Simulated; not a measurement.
# Gaps and decay in RbMgF3/KZnF3 stacks, part 2 of 5

Wanted: band edges and complex bands along the stacking of RbMgF3/KZnF3. The crystals are RbMgF3 perovskite(001) and KZnF3 perovskite(001), on a common net of side 4.12 Å (+0.0 % and +0.0 % against typed lattice constants near PBE's). Layer spacings come from each crystal relaxed along the normal on that net, and the joins take the mean spacing. The stacks are then relaxed. The first steps treat the bulk crystals alone. LDA has lattice constants of its own, so the true strain differs.

LDA DFT, plane waves, PAW files (the session's first sound run).

So far, gap on the k-mesh (eV): step 3 (the bulk crystal and its band edges, crystal RbMgF3 …) 7.06.

The structure was built from a prototype and need not be the compound's stable phase.

### 4. Relaxing along the normal, crystal KZnF3 perovskite(001)

System of this step: KZnF3. It takes space group Pm-3m (No. 221, cubic). The conventional cell has a = 4.120 Å, b = 4.120 Å, c = 4.120 Å, α = 90.00°, β = 90.00°, γ = 90.00°. Nearest to F lie 2 Zn at 2.06 Å and 4 K at 2.91 Å. Nearest to K lie 12 F at 2.91 Å. Nearest to Zn lie 6 F at 2.06 Å. Farther neighbours and most contacts between anions are not listed.

The crystal is held to the common net and relaxed along the normal.

Input file input.yaml:

```yaml
crystal:
  lattice:
    - [4.12, 0.0, 0.0]
    - [0.0, 4.12, 0.0]
    - [0.0, 0.0, 4.12]
  atoms:
    - { symbol: F, position: [0.5, 0.5, 0.0] }
    - { symbol: K, position: [0.0, 0.0, 0.0] }
    - { symbol: F, position: [0.5, 0.0, 0.5] }
    - { symbol: F, position: [0.0, 0.5, 0.5] }
    - { symbol: Zn, position: [0.5, 0.5, 0.5] }
kpoints:
  mp_grid: { grid: [6, 6, 6] }
scf:
  occupations: { method: fixed }
  max_iter: 120
hamiltonian:
  xc: lda
output: {}
relax:
  f_tol: 0.01
  max_steps: 40
  cell: { fix: [a, b, angles] }
```

Launch:

```
> dft run input.yaml --threads 8 --pin off --max-ram 20480MiB --backend cpu --events-out ev --progress --plain --runs-dir out
```

Numbers of over 12 decimals in the logs are rounded to 6 here.

What it wrote:

```text
[...]
Crystal: 5 atoms, lattice volume = 69.935 Å³
Basis set: ecut = 420 eV, 1357 PW (Γ)
Bands: 26, of which v1, the nominal top of the filled ones, is band 21 counted from 1 (20 counted from 0)
Symmetry: 16 space group operations
k-points: 40 of 216
[...]
SCF iter   1: F=—  HF=-7128.295400 eV  |F-HF|=—  |Δ(HF+E_count)|=         —  Δρ=2.07e-2  dr2=2.10e-1  ethr=1.77e-3  ⟨swp⟩=4.7  Hψ=4433  notcnv=0  defer=90
[...]
SCF iter   7: F=-7128.233646 eV  HF=-7128.233646 eV  |F-HF|=1.02e-8  |Δ(HF+E_count)|=   3.63e-7  Δρ=7.04e-6  dr2=6.71e-8  ethr=2.38e-10  ⟨swp⟩=2.9  Hψ=3855  notcnv=0
SCF 1 converged in 7 iterations: F = -7128.233646 eV  dr2 = 6.71e-8
[...]
relax step   1: F+E_penalty+E_count = -7128.23364588 eV  Δ(F+E_penalty+E_count) = +0.000e0 eV  max|allowed force component| = 1.401e-28 eV/Å  Δτ_max = 0.0000 Å  P = -8.045 GPa  Ω = 69.935 Å³  fix = [a, b, alpha, beta, gamma]  reactions: a -8.045, b -8.045 GPa  (7 SCF iters, dr2 threshold 1.00e-7 eV, accepted)
Crystal: 5 atoms, lattice volume = 68.382 Å³
Basis set: ecut = 420 eV, 1341 PW (Γ)
[...]
SCF iter   7: F=-7128.306845 eV  HF=-7128.306845 eV  |F-HF|=2.96e-7  |Δ(HF+E_count)|=   1.65e-7  Δρ=3.09e-5  dr2=3.91e-7  ethr=1.19e-9  ⟨swp⟩=4.4  Hψ=3641  notcnv=0
SCF 2 converged in 7 iterations: F = -7128.306845 eV  dr2 = 3.91e-7
relax step   2: F+E_penalty+E_count = -7128.30684491 eV  Δ(F+E_penalty+E_count) = -7.320e-2 eV  max|allowed force component| = 1.452e-28 eV/Å  Δτ_max = 0.0000 Å  P = -6.515 GPa  Ω = 68.382 Å³  energy of the carried Pulay correction = +7.656e-3 eV  fix = [a, b, alpha, beta, gamma]  reactions: a -7.075, b -7.075 GPa  (7 SCF iters, dr2 threshold 5.00e-7 eV, accepted)
Crystal: 5 atoms, lattice volume = 65.226 Å³
Basis set: ecut = 420 eV, 1309 PW (Γ)
[...]
SCF iter   8: F=-7128.360488 eV  HF=-7128.360489 eV  |F-HF|=1.10e-7  |Δ(HF+E_count)|=   2.61e-7  Δρ=2.15e-5  dr2=1.75e-7  ethr=1.19e-9  ⟨swp⟩=3.6  Hψ=4721  notcnv=0
SCF 3 converged in 8 iterations: F = -7128.360488 eV  dr2 = 1.75e-7
relax step   3: F+E_penalty+E_count = -7128.36048839 eV  Δ(F+E_penalty+E_count) = -5.364e-2 eV  max|allowed force component| = 1.877e-29 eV/Å  Δτ_max = 0.0000 Å  P = -2.433 GPa  Ω = 65.226 Å³  energy of the carried Pulay correction = +2.377e-2 eV  fix = [a, b, alpha, beta, gamma]  reactions: a -4.725, b -4.725 GPa  (8 SCF iters, dr2 threshold 5.00e-7 eV, accepted)
[...]
relax step   4: F+E_penalty+E_count = -7128.36069570 eV  Δ(F+E_penalty+E_count) = -2.073e-4 eV  max|allowed force component| = 1.205e-28 eV/Å  Δτ_max = 0.0000 Å  P = -3.759 GPa  Ω = 66.127 Å³  energy of the carried Pulay correction = +1.909e-2 eV  fix = [a, b, alpha, beta, gamma]  reactions: a -5.458, b -5.458 GPa  (6 SCF iters, dr2 threshold 5.00e-7 eV, accepted)
[...]
relax step   5: F+E_penalty+E_count = -7128.36154119 eV  Δ(F+E_penalty+E_count) = -8.455e-4 eV  max|allowed force component| = 1.218e-28 eV/Å  Δτ_max = 0.0000 Å  P = -3.570 GPa  Ω = 65.993 Å³  energy of the carried Pulay correction = +1.978e-2 eV  fix = [a, b, alpha, beta, gamma]  reactions: a -5.350, b -5.350 GPa  (4 SCF iters, dr2 threshold 3.25e-7 eV, accepted)
[...]
relax step   6: F+E_penalty+E_count = -7128.34946033 eV  Δ(F+E_penalty+E_count) = +1.208e-2 eV  max|allowed force component| = 1.212e-28 eV/Å  Δτ_max = 0.0000 Å  P = -3.920 GPa  Ω = 65.993 Å³  fix = [a, b, alpha, beta, gamma]  reactions: a -5.579, b -5.579 GPa  stress off target by 6.01e-1 GPa on what of the cell is left free  SCF on the basis re-selected at this cell (its energy is not comparable with the rows above)  (8 SCF iters)
[...]
relax step   7: F+E_penalty+E_count = -7128.35098508 eV  Δ(F+E_penalty+E_count) = -1.525e-3 eV  max|allowed force component| = 3.613e-29 eV/Å  Δτ_max = 0.0000 Å  P = -3.600 GPa  Ω = 65.774 Å³  energy of the carried Pulay correction = +1.125e-3 eV  fix = [a, b, alpha, beta, gamma]  reactions: a -5.408, b -5.408 GPa  (5 SCF iters, dr2 threshold 5.00e-7 eV, accepted)
[...]
SCF iter   7: F=-7128.349881 eV  HF=-7128.349881 eV  |F-HF|=9.09e-12  |Δ(HF+E_count)|=  4.09e-11  Δρ=1.01e-7  dr2=9.51e-12  ethr=1.00e-12  ⟨swp⟩=4.0  Hψ=3560  notcnv=0
SCF 8 converged in 7 iterations: F = -7128.349881 eV  dr2 = 9.51e-12
relax step   8: F+E_penalty+E_count = -7128.34988120 eV  Δ(F+E_penalty+E_count) = +1.104e-3 eV  max|allowed force component| = 1.941e-29 eV/Å  Δτ_max = 0.0000 Å  P = -3.620 GPa  Ω = 65.774 Å³  fix = [a, b, alpha, beta, gamma]  reactions: a -5.414, b -5.414 GPa  stress off target by 3.13e-2 GPa on what of the cell is left free  SCF on the basis re-selected at this cell (its energy is not comparable with the rows above)  (7 SCF iters)
[...]
SCF converged after 7 iterations
Free energy (F): -7128.349881 eV
[...]
Internal energy: -7128.349881 eV  (E = F + TS)
E sigma→0 (E₀):  -7128.349881 eV
Fermi energy:    4.059286 eV
[...]
--- Stress (GPa, compression-positive) ---
       -5.414457       0.000000       0.000000
        0.000000      -5.414457       0.000000
        0.000000       0.000000      -0.031251
  P = ⅓ Tr σ = -3.6201 GPa (-36.201 kbar)
--- Relaxed structure (6 steps of the walk, 6 accepted, 2 SCFs on fresh bases) ---
[...]
cell:  # Å, volume = 65.7742 Å³
    - [4.12, 0.0, 0.0]
    - [0.0, 4.12, 0.0]
    - [0.0, 0.0, 3.874908]
  atoms:
    - { symbol: F, position: [0.5, 0.5, 0.0] }
    - { symbol: K, position: [0, 0, 0.0] }
    - { symbol: F, position: [0.5, 0, 0.500000] }
    - { symbol: F, position: [0, 0.5, 0.500000] }
    - { symbol: Zn, position: [0.5, 0.5, 0.500000] }
```

It took 3.9 s on 8 threads of Arm Neoverse V2, shared host; peak memory 0.46 GiB; 25 s of CPU time.

Relaxation path:

| step | energy less that of the first step (eV) | largest force component (eV/Å) | pressure (GPa) | volume (Å³) |
| --- | --- | --- | --- | --- |
| 1 | 0.0000 | 0.0000 | -8.05 | 69.93 |
| 2 | -0.0732 | 0.0000 | -6.51 | 68.38 |
| 3 | -0.1268 | 0.0000 | -2.43 | 65.23 |
| 4 | -0.1271 | 0.0000 | -3.76 | 66.13 |
| 5 | -0.1279 | 0.0000 | -3.57 | 65.99 |
| 6* | -0.1158 | 0.0000 | -3.92 | 65.99 |
| 7 | -0.1173 | 0.0000 | -3.60 | 65.77 |
| 8* | -0.1162 | 0.0000 | -3.62 | 65.77 |

Relaxation steps marked * repeat the geometry before them on a plane-wave basis chosen anew for their cell, so energy and pressure can jump there.

| cell as run | before | after | change |
| --- | --- | --- | --- |
| a (Å) | 4.120 | 4.120 | +0.0 % |
| b (Å) | 4.120 | 4.120 | +0.0 % |
| c (Å) | 4.120 | 3.875 | -5.9 % |
| volume (Å³/atom) | 13.99 | 13.15 | -5.9 % |

The relaxed structure:

```xyz
5
Lattice="4.1200 0.0000 0.0000 0.0000 4.1200 0.0000 0.0000 0.0000 3.8749" Properties=species:S:1:pos:R:3 pbc="T T T"
F     2.0600    2.0600    0.0000
K     0.0000    0.0000    0.0000
F     2.0600    0.0000    1.9375
F     0.0000    2.0600    1.9375
Zn    2.0600    2.0600    1.9375
```

Numbers from this step:

| Property | Result |
| --- | --- |
| free energy | -7128.3499 eV |
| Fermi energy | 4.059 eV |
| pressure | -3.620 GPa |

The cell shrank by 5.9 % in volume.

### 5. The bulk crystal and its band edges, crystal KZnF3 perovskite(001)

The band edges of the next crystal.

Changes to input.yaml since step 4:

```diff
@@ -4,3 +4,3 @@
     - [0.0, 4.12, 0.0]
-    - [0.0, 0.0, 4.12]
+    - [0.0, 0.0, 3.8749078528]
   atoms:
@@ -13,2 +13,3 @@
   mp_grid: { grid: [6, 6, 6] }
+  band_path: { path: [VBM, CBM], npoints: 24 }
 scf:
@@ -18,6 +19,7 @@
   xc: lda
-output: {}
-relax:
-  f_tol: 0.01
-  max_steps: 40
-  cell: { fix: [a, b, angles] }
+output:
+  eigenvalues: true
+checkpoint:
+  write: KZnF3.run
+  compress: false
+  write_wavefunctions: false
```

What it wrote:

```text
[...]
Crystal: 5 atoms, lattice volume = 65.774 Å³
Basis set: ecut = 420 eV, 1309 PW (Γ)
Bands: 26, of which v1, the nominal top of the filled ones, is band 21 counted from 1 (20 counted from 0)
Symmetry: 16 space group operations
[...]
k-points: 40 of 216
[...]
SCF iter   1: F=—  HF=-7128.410354 eV  |F-HF|=—  |Δ(HF+E_count)|=         —  Δρ=2.10e-2  dr2=2.01e-1  ethr=1.77e-3  ⟨swp⟩=4.5  Hψ=4467  notcnv=0  defer=87
[...]
SCF iter   8: F=-7128.349881 eV  HF=-7128.349881 eV  |F-HF|=7.94e-9  |Δ(HF+E_count)|=   1.64e-7  Δρ=6.35e-6  dr2=3.85e-8  ethr=2.38e-10  ⟨swp⟩=6.0  Hψ=4369  notcnv=0
SCF 1 converged in 8 iterations: F = -7128.349881 eV  dr2 = 3.85e-8
[...]
SCF converged after 8 iterations
Free energy (F): -7128.349881 eV
[...]
Internal energy: -7128.349881 eV  (E = F + TS)
E sigma→0 (E₀):  -7128.349881 eV
Fermi energy:    4.059435 eV
[...]
--- Band table (eV; the first three rows and the last of 40) ---
  k-point 0: bands = [... 17 lower, 1.9672, 2.0761, 2.0844, 2.0844, 7.5617, 12.2367, 12.4992, 13.0318, ... 1 higher]
  k-point 1: bands = [... 17 lower, 1.8871, 2.0012, 2.0676, 2.0676, 8.1684, 12.5534, 12.7710, 13.3193, ... 1 higher]
  k-point 2: bands = [... 17 lower, 1.9187, 2.0866, 2.0866, 2.1433, 9.5848, 12.6382, 13.3427, 14.5250, ... 1 higher]
  k-point 39: bands = [... 17 lower, 2.4214, 2.4548, 3.7114, 4.0594, 12.0667, 12.0667, 12.2360, 14.0483, ... 1 higher]
```

It took 1.7 s on 8 threads; peak memory 0.41 GiB.

This step gave:

```yaml
gap_on_the_k_mesh: 3.502 eV
gap_on_path: 3.502 eV, by band count; negative where bands overlap
edge_places_on_path: 0, 1.347 1/A along the path
```

The electronic bands at the labelled points (eV, zero at the Fermi level (highest filled level under fixed occupations); v1 is the highest filled band, c1 the lowest empty one):

| point | v4 | v3 | v2 | v1 | c1 |
| --- | --- | --- | --- | --- | --- |
| VBM | -1.64 | -1.60 | -0.35 | 0.00 | 8.01 |
| halfway | -2.14 | -1.92 | -1.31 | -1.17 | 6.11 |
| CBM | -2.09 | -1.98 | -1.98 | -1.98 | 3.50 |

The searched edges give 3.50 eV, as on the mesh.

(Continued in part 3 of 5.)

[Logs are printed without paths, hosts, clocks, repeated set-up lines and the standing remarks that a program may print on its own settings, such as how far it seeks lower states.]

[Hosts, paths, dates, database ids (printed as entryN), source tags and the programs' standing remarks are cut or masked in the printed files.]
